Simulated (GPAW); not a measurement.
# Local fields in the sheet polarisability of AlN (honeycomb monolayer)

Wanted: the sheet polarisability of AlN (honeycomb monolayer), with cost.

Main program and level: GPAW 26.7.0; LDA and many-body steps on it, plane waves.

### Step 1. Starting point

The cell holds 2 atoms: 1 Al and 1 N. Cell: a = 3.092 Å, b = 3.092 Å, c = 11.400 Å, α = 90.0°, β = 90.0°, γ = 120.0°. Vacuum lies along c.

Coordinates:

```
Al N
1.0
     3.09182    0.00000    0.00000
    -1.54591    2.67759    0.00000
     0.00000    0.00000   11.40000
Al N
1 1
Direct
  0.33333 0.66667 0.50000
  0.66667 0.33333 0.50000
```

The structure was relaxed with LDA. The runs that relaxed it are not among those shown.

### Step 2. Empty states on the mesh, 18×18×1 mesh, 52 bands

This step: GPAW 26.7.0; DFT, LDA, plane waves, PAW.

The sums over transitions need many empty states on a uniform mesh; this step solves for them.

The input, run.py:

```python
import json
import numpy as np
from gpaw.mpi import world
from gpaw import GPAW

calc = GPAW('gs.gpw').fixed_density(kpts={'size': (18, 18, 1), 'gamma': True},
    nbands=60,
    convergence={'bands': 52},
    txt='nscf.txt')
calc.write('full.gpw', mode='all')
res = {}
kpts = calc.get_ibz_k_points()
res['kpts'] = kpts
res['eigenvalues'] = [calc.get_eigenvalues(kpt=k) for k in range(len(kpts))]
res['n_electrons'] = calc.get_number_of_electrons()

if world.rank == 0:
    with open('result.json', 'w') as f:
        json.dump(res, f, default=lambda x: x.tolist())
```

On the command line:

```bash
mpirun -n 16 gpaw python run.py
```

Numbers of over 12 decimals in the logs are rounded to 6 here.

The program printed:

```text
Diagonalizing LCAO Hamiltonian
Converting LCAO to pw mode
convergence criteria:
- Maximum integral of absolute [eigenst]ate change: 4e-08 eV^2 / valence electron
maximum number of iterations: 100

SCF iterations
|iter     |     time |      energy | eigst |  dens |
|iter:   1|  |             | +4.32 |       |
|iter:   2|  |             | +2.96 |       |
|iter:   3|  |             | +1.82 |       |
[...]
|iter:  12|  |             | -6.86 |       |
|iter:  13|  |             | -7.31 |       |
|iter:  14|  |             | -7.66c|       |
SCF steps: 14
  __  _  _
 | _ |_)|_||  |
 |__||  | ||/\| - 26.7.0

Input parameters:
  mode=PW(ecut=600.0),
  convergence={'bands': 52},
  gpts=array([18, 18, 70]),
  kpts=MonkhorstPack(size=(18, 18, 1), gamma=True),
  maxiter=100,
  nbands=60,
  occupations=Occupations(name='fermi-dirac', width=0.001, fixmagmom=False),
  parallel={},
  xc=XC(name='LDA')
# Writing to full.gpw (mode='all')
  [... matrices ...]

timing:  # [seconds]
  Total: 0.120  # ━━━━━━━━━━━━━━━━━━━━━━━━━━━━━━━━━━━━━━━━━━━━━━━━━━━━━━━━━━━
```

Run time: 14 s. Hardware: 16 MPI ranks of Arm Neoverse V2, shared host; peak memory 2.6 GiB; 3.5 min of CPU time.

Numbers from this step:

| Item | Value |
| --- | --- |
| gap | 3.003 eV |
| k of the valence top | 0.3333, 0.3333, 0 |
| k of the conduction bottom | 0, 0, 0 |
| least direct gap | 3.697 eV |
| k points computed | 37 |
| lowest point of the top converged band, above the valence top | 33.25 eV |

On this mesh the gap is 3.003 eV.

### Step 3. RPA response

The response function is computed on a frequency grid, with local fields up to the given cutoff.

This step: linear response, RPA, on LDA, plane waves, PAW.

The input, run.py:

```python
import json
import numpy as np
from gpaw.mpi import world
from gpaw.response.df import DielectricFunction

df = DielectricFunction('full.gpw',
    ecut=50,
    nbands=52,
    eta=0.2,
    frequencies={'type': 'nonlinear', 'domega0': 0.05, 'omega2': 10.0},
    intraband=False,
    truncation='2D',
    txt='df.txt')
res = {'optical': {}, 'eels': []}
for d in 'x':
    y0, y = df.get_polarizability(direction=d, xc='RPA', filename=None)
    res['optical'][d] = [y0.real, y0.imag, y.real, y.imag]
res['w'] = df.get_frequencies()
for q_c in [[0.0555555556, 0, 0], [0.2222222222, 0, 0], [0.5, 0, 0], [0.7777777778, 0, 0], [1.2222222222, 0, 0]]:
    res['eels'].append(df.get_eels_spectrum(q_c=q_c, xc='RPA', filename=None))

if world.rank == 0:
    with open('result.json', 'w') as f:
        json.dump(res, f, default=lambda x: x.tolist())
```

On the command line:

```bash
mpirun -n 16 gpaw python run.py
```

The program printed:

```text
Using integrator: PointIntegrator
NonLinearFrequencyDescriptor(from 0.000 to 54.704 eV, 336 points)
Nonperiodic BCs:  [False False  True]
Using integrator: PointIntegrator
NonLinearFrequencyDescriptor(from 0.000 to 54.704 eV, 336 points)
Nonperiodic BCs:  [False False  True]

Calculating chi0 body with:
    Ground state adapter containing:
    Number of spins: 1
    Number of kpoints: 324
    Number of irreducible kpoints: 37
    Number of completely occupied states: 4
    Number of partially occupied states: 4
    Occupied states memory: 1.38427734375 M / cpu

    Linear response parametrization:
    q_c: [0.0, 0.0, 0.0]
    Number of frequency points: 336
    Planewave cutoff: 50.0
    Number of bands: 52
    Number of planewaves: 79
    Broadening (eta): 0.2
    comm.size: 16
    kncomm.size: 16
    blockcomm.size: 1

    Memory estimate of potentially large arrays:
        chi0_wGG: 31.997314453125 M / cpu
Integrating chi0 body.

Symmetries of q_c:
    Direct symmetries (Uq -> q): 12
    Indirect symmetries (TUq -> q): 12
In total 24 allowed symmetries.

  [... matrices ...]
37 groups of equivalent kpoints. 88.580247% reduction.

Integral kind: spectral function

Calculating chi0 optical extensions with:
    Ground state adapter containing:
    Number of spins: 1
    Number of kpoints: 324
    Number of irreducible kpoints: 37
    Number of completely occupied states: 4
    Number of partially occupied states: 4
    Occupied states memory: 1.38427734375 M / cpu

    Linear response parametrization:
    Number of frequency points: 336
    Planewave cutoff: 50.0
    Number of bands: 52
    Number of planewaves: 79
    Broadening (eta): 0.2
Integrating chi0 head and wings.

Symmetries of q_c:
    Direct symmetries (Uq -> q): 12
    Indirect symmetries (TUq -> q): 12
In total 24 allowed symmetries.

  [... matrices ...]
37 groups of equivalent kpoints. 88.580247% reduction.

Integral kind: spectral function wings

Calculating chi0 body with:
    Ground state adapter containing:
    Number of spins: 1
    Number of kpoints: 324
    Number of irreducible kpoints: 37
    Number of completely occupied states: 4
    Number of partially occupied states: 4
    Occupied states memory: 1.38427734375 M / cpu

    Linear response parametrization:
    q_c: [0.0555555556, 0.0, 0.0]
    Number of frequency points: 336
    Planewave cutoff: 50.0
    Number of bands: 52
    Number of planewaves: 73
    Broadening (eta): 0.2
    comm.size: 16
    kncomm.size: 16
    blockcomm.size: 1

    Memory estimate of potentially large arrays:
        chi0_wGG: 27.321533203125 M / cpu
Integrating chi0 body.

Symmetries of q_c:
    Direct symmetries (Uq -> q): 4
    Indirect symmetries (TUq -> q): 0
In total 4 allowed symmetries.

  [... matrices ...]
171 groups of equivalent kpoints. 47.222222% reduction.

Integral kind: spectral function

[... 4 further calls ...]
```

It took 14 s on 16 MPI ranks; peak memory 4.8 GiB.

This step gave:

```
static polarisability of the sheet (Å) : 0.8431
the same without local fields          : 0.9221
```

The static value is 0.84.

The Im polarisability of the sheet has structure finer than the step of the table below, so its rows give means over 1 eV, whole bins alone (the curve runs from 0 to 39.8 eV). Peaks (eV: height): xx, no local fields 6.0: 2.70, 10.2: 1.49; xx, local fields 6.0: 2.18, 10.2: 1.22.

RPA, broadening 0.2 eV. Im polarisability of the sheet against photon energy; means over each step:

| photon energy (eV) | xx, no local fields (Å) | xx, local fields (Å) |
| --- | --- | --- |
| 1 | 0.00875 | 0.00805 |
| 2 | 0.0224 | 0.0209 |
| 3 | 0.0743 | 0.0722 |
| 4 | 0.397 | 0.408 |
| 5 | 0.640 | 0.566 |
| 6 | 2.09 | 1.73 |
| 7 | 1.17 | 1.17 |
| 8 | 0.918 | 0.891 |
| 9 | 0.842 | 0.747 |
| 10 | 1.28 | 1.05 |
| 11 | 0.907 | 0.766 |
| 12 | 0.707 | 0.595 |
| 13 | 0.699 | 0.681 |
| 14 | 0.408 | 0.433 |
| 15 | 0.321 | 0.337 |
| 16 | 0.227 | 0.265 |
| 17 | 0.167 | 0.190 |
| 18 | 0.126 | 0.144 |
| 19 | 0.0999 | 0.113 |
| 20 | 0.0781 | 0.0878 |
| 21 | 0.0776 | 0.0794 |
| 22 | 0.0659 | 0.0652 |
| 23 | 0.0548 | 0.0537 |
| 24 | 0.0532 | 0.0483 |
| 25 | 0.0486 | 0.0408 |
| 26 | 0.0599 | 0.0472 |
| 27 | 0.0591 | 0.0482 |
| 28 | 0.0670 | 0.0502 |
| 29 | 0.0640 | 0.0457 |
| 30 | 0.0762 | 0.0496 |
| 31 | 0.0650 | 0.0617 |
| 32 | 0.0459 | 0.0694 |
| 33 | 0.0312 | 0.0538 |
| 34 | 0.0354 | 0.0486 |
| 35 | 0.0322 | 0.0604 |
| 36 | 0.0300 | 0.0520 |
| 37 | 0.0273 | 0.0573 |
| 38 | 0.0236 | 0.0514 |
| 39 | 0.0214 | 0.0536 |

### Step 4. RPA response, fewer bands (18×18×1 mesh, 6 bands, screening to 50 eV, broadening 0.2 eV)

Edit run.py of step 3 so:

```diff
@@ -7,3 +7,3 @@
     ecut=50,
-    nbands=52,
+    nbands=6,
     eta=0.2,
@@ -18,3 +18,3 @@
 res['w'] = df.get_frequencies()
-for q_c in [[0.0555555556, 0, 0], [0.2222222222, 0, 0], [0.5, 0, 0], [0.7777777778, 0, 0], [1.2222222222, 0, 0]]:
+for q_c in []:
     res['eels'].append(df.get_eels_spectrum(q_c=q_c, xc='RPA', filename=None))
```

On the command line:

```bash
mpirun -n 16 gpaw python run.py
```

The program printed:

```text
Using integrator: PointIntegrator
NonLinearFrequencyDescriptor(from 0.000 to 21.961 eV, 231 points)
Nonperiodic BCs:  [False False  True]
Using integrator: PointIntegrator
NonLinearFrequencyDescriptor(from 0.000 to 21.961 eV, 231 points)
Nonperiodic BCs:  [False False  True]

Calculating chi0 body with:
    Ground state adapter containing:
    Number of spins: 1
    Number of kpoints: 324
    Number of irreducible kpoints: 37
    Number of completely occupied states: 4
    Number of partially occupied states: 4
    Occupied states memory: 1.38427734375 M / cpu

    Linear response parametrization:
    q_c: [0.0, 0.0, 0.0]
    Number of frequency points: 231
    Planewave cutoff: 50.0
    Number of bands: 6
    Number of planewaves: 79
    Broadening (eta): 0.2
    comm.size: 16
    kncomm.size: 16
    blockcomm.size: 1

    Memory estimate of potentially large arrays:
        chi0_wGG: 21.998154 M / cpu
Integrating chi0 body.

Symmetries of q_c:
    Direct symmetries (Uq -> q): 12
    Indirect symmetries (TUq -> q): 12
In total 24 allowed symmetries.

  [... matrices ...]
37 groups of equivalent kpoints. 88.580247% reduction.

Integral kind: spectral function

Calculating chi0 optical extensions with:
    Ground state adapter containing:
    Number of spins: 1
    Number of kpoints: 324
    Number of irreducible kpoints: 37
    Number of completely occupied states: 4
    Number of partially occupied states: 4
    Occupied states memory: 1.38427734375 M / cpu

    Linear response parametrization:
    Number of frequency points: 231
    Planewave cutoff: 50.0
    Number of bands: 6
    Number of planewaves: 79
    Broadening (eta): 0.2
Integrating chi0 head and wings.

Symmetries of q_c:
    Direct symmetries (Uq -> q): 12
    Indirect symmetries (TUq -> q): 12
In total 24 allowed symmetries.

  [... matrices ...]
37 groups of equivalent kpoints. 88.580247% reduction.

Integral kind: spectral function wings
```

Run time: 2.9 s. Hardware: 16 MPI ranks; peak memory 2.9 GiB; 43 s of CPU time.

Numbers from this step:

```
static polarisability of the sheet (Å) : 0.5553
the same without local fields          : 0.5736
```

### Step 5. RPA response, scissors (18×18×1 mesh, 52 bands, screening to 50 eV, broadening 0.2 eV)

Edit run.py of step 4 so:

```diff
@@ -7,3 +7,3 @@
     ecut=50,
-    nbands=6,
+    nbands=52,
     eta=0.2,
@@ -12,2 +12,3 @@
     truncation='2D',
+    eshift=1.5,
     txt='df.txt')
```

On the command line:

```bash
mpirun -n 16 gpaw python run.py
```

The program printed:

```text
Using integrator: PointIntegrator
NonLinearFrequencyDescriptor(from 0.000 to 54.704 eV, 336 points)
Nonperiodic BCs:  [False False  True]
Using integrator: PointIntegrator
NonLinearFrequencyDescriptor(from 0.000 to 54.704 eV, 336 points)
Nonperiodic BCs:  [False False  True]

Calculating chi0 body with:
    Ground state adapter containing:
    Number of spins: 1
    Number of kpoints: 324
    Number of irreducible kpoints: 37
    Number of completely occupied states: 4
    Number of partially occupied states: 4
    Occupied states memory: 1.38427734375 M / cpu

    Linear response parametrization:
    q_c: [0.0, 0.0, 0.0]
    Number of frequency points: 336
    Planewave cutoff: 50.0
    Number of bands: 52
    Number of planewaves: 79
    Broadening (eta): 0.2
    comm.size: 16
    kncomm.size: 16
    blockcomm.size: 1

    Memory estimate of potentially large arrays:
        chi0_wGG: 31.997314453125 M / cpu
Integrating chi0 body.

Symmetries of q_c:
    Direct symmetries (Uq -> q): 12
    Indirect symmetries (TUq -> q): 12
In total 24 allowed symmetries.

  [... matrices ...]
37 groups of equivalent kpoints. 88.580247% reduction.

Integral kind: spectral function

Calculating chi0 optical extensions with:
    Ground state adapter containing:
    Number of spins: 1
    Number of kpoints: 324
    Number of irreducible kpoints: 37
    Number of completely occupied states: 4
    Number of partially occupied states: 4
    Occupied states memory: 1.38427734375 M / cpu

    Linear response parametrization:
    Number of frequency points: 336
    Planewave cutoff: 50.0
    Number of bands: 52
    Number of planewaves: 79
    Broadening (eta): 0.2
Integrating chi0 head and wings.

Symmetries of q_c:
    Direct symmetries (Uq -> q): 12
    Indirect symmetries (TUq -> q): 12
In total 24 allowed symmetries.

  [... matrices ...]
37 groups of equivalent kpoints. 88.580247% reduction.

Integral kind: spectral function wings
```

Elapsed: 3.7 s, on 16 MPI ranks; peak memory 3.1 GiB.

This step gave:

```yaml
static_polarisability_of_the_sheet_a: 0.7049
the_same_without_local_fields: 0.7667
```

The static value is 0.70.

The Im polarisability of the sheet has structure finer than the step of the table below, so its rows give means over 2 eV, whole bins alone (the curve runs from 0 to 39.8 eV). Peaks (eV: height): xx, no local fields 7.4: 2.72, 11.6: 1.46; xx, local fields 7.6: 2.14, 11.8: 1.19.

RPA, broadening 0.2 eV. Im polarisability of the sheet against photon energy; means over each step:

| photon energy (eV) | xx, no local fields (Å) | xx, local fields (Å) |
| --- | --- | --- |
| 2 | 0.0100 | 0.00921 |
| 4 | 0.0500 | 0.0479 |
| 6 | 0.513 | 0.485 |
| 8 | 1.64 | 1.46 |
| 10 | 0.882 | 0.823 |
| 12 | 1.09 | 0.915 |
| 14 | 0.703 | 0.642 |
| 16 | 0.364 | 0.388 |
| 18 | 0.197 | 0.230 |
| 20 | 0.113 | 0.130 |
| 22 | 0.0779 | 0.0844 |
| 24 | 0.0603 | 0.0600 |
| 26 | 0.0510 | 0.0451 |
| 28 | 0.0595 | 0.0482 |
| 30 | 0.0657 | 0.0486 |
| 32 | 0.0706 | 0.0565 |
| 34 | 0.0385 | 0.0626 |
| 36 | 0.0339 | 0.0555 |
| 38 | 0.0287 | 0.0556 |

### Step 6. RPA response, q off the mesh (18×18×1 mesh, 52 bands, screening to 30 eV, broadening 0.2 eV)

Edit run.py of step 5 so:

```diff
@@ -6,3 +6,3 @@
 df = DielectricFunction('full.gpw',
-    ecut=50,
+    ecut=30,
     nbands=52,
@@ -12,3 +12,2 @@
     truncation='2D',
-    eshift=1.5,
     txt='df.txt')
@@ -19,3 +18,3 @@
 res['w'] = df.get_frequencies()
-for q_c in []:
+for q_c in [[0.137, 0, 0]]:
     res['eels'].append(df.get_eels_spectrum(q_c=q_c, xc='RPA', filename=None))
```

On the command line:

```bash
mpirun -n 16 gpaw python run.py
```

The program printed:

```text
Using integrator: PointIntegrator
NonLinearFrequencyDescriptor(from 0.000 to 54.704 eV, 336 points)
Nonperiodic BCs:  [False False  True]
Using integrator: PointIntegrator
NonLinearFrequencyDescriptor(from 0.000 to 54.704 eV, 336 points)
Nonperiodic BCs:  [False False  True]

Calculating chi0 body with:
    Ground state adapter containing:
    Number of spins: 1
    Number of kpoints: 324
    Number of irreducible kpoints: 37
    Number of completely occupied states: 4
    Number of partially occupied states: 4
    Occupied states memory: 1.38427734375 M / cpu

[...]
Planewave cutoff: 30.0
    Number of bands: 52
    Number of planewaves: 45
    Broadening (eta): 0.2
    comm.size: 16
    kncomm.size: 16
    blockcomm.size: 1

    Memory estimate of potentially large arrays:
        chi0_wGG: 10.382080078125 M / cpu
Integrating chi0 body.

Symmetries of q_c:
    Direct symmetries (Uq -> q): 4
    Indirect symmetries (TUq -> q): 0
In total 4 allowed symmetries.

  [... matrices ...]
171 groups of equivalent kpoints. 47.222222% reduction.

Integral kind: spectral function

--- the script ended with ---
ValueError: Requested k-point is not on the grid. Please check that your q-points of interest are commensurate with the k-point grid.
```

Run time: 13 s. Hardware: 16 MPI ranks; peak memory 4.1 GiB.

The run stopped with an error after 13 s.

The program's words: ValueError: Requested k-point is not on the grid. Please check that your q-points of interest are commensurate with the k-point grid.

The fault put into this input: q off the mesh.

### Step 7. The runs together

Times are wall times on 16 MPI ranks of Arm Neoverse V2, shared host, good to a factor of about two.

The polarisability of a sheet is α = (ε − 1) L / 4π, with L the height of the cell, and does not depend on L.

| run | static polarisability (Å) | without local fields | time |
| --- | --- | --- | --- |
| RPA response | 0.84 | 0.92 | 14 s |
| RPA response, fewer bands (18×18×1 mesh, 6 bands, screening to 50 eV, broadening 0.2 eV) | 0.56 | 0.57 | 2.9 s |
| RPA response, scissors (18×18×1 mesh, 52 bands, screening to 50 eV, broadening 0.2 eV) | 0.70 | 0.77 | 3.7 s |

### Step 8. Outcome

| Property | Result |
| --- | --- |
| RPA response | static polarisability (Å) 0.84 |
| RPA response, fewer bands (18×18×1 mesh, 6 bands, screening to 50 eV, broadening 0.2 eV) | static polarisability (Å) 0.56 |
| RPA response, scissors (18×18×1 mesh, 52 bands, screening to 50 eV, broadening 0.2 eV) | static polarisability (Å) 0.70 |

What this shows: In the optical limit the electronic static polarisability (Å) is 0.84, against 0.92 without local fields. RPA response, fewer bands (18×18×1 mesh, 6 bands, screening to 50 eV, broadening 0.2 eV): static polarisability (Å) = 0.56. RPA response, scissors (18×18×1 mesh, 52 bands, screening to 50 eV, broadening 0.2 eV): static polarisability (Å) = 0.70. ε(0) converges slowly with a Γ-centred mesh, and this one is not shown settled. Unless a shift is named, the levels are those of the density functional, and only a kernel with a long-range part can bind an exciton.

[Paths, hosts, dates, memory and timing lines, banners, echoed tables and standing remarks are left out of the program output.]

[Logs are printed without paths, hosts, clocks, repeated set-up lines and the standing remarks that a program may print on its own settings, such as how far it seeks lower states.]

[Runs of the session that timed out or met a known fault of the program may be left out.]

[Hosts, paths, dates, database ids (printed as entryN), source tags and the programs' standing remarks are cut or masked in the printed files.]
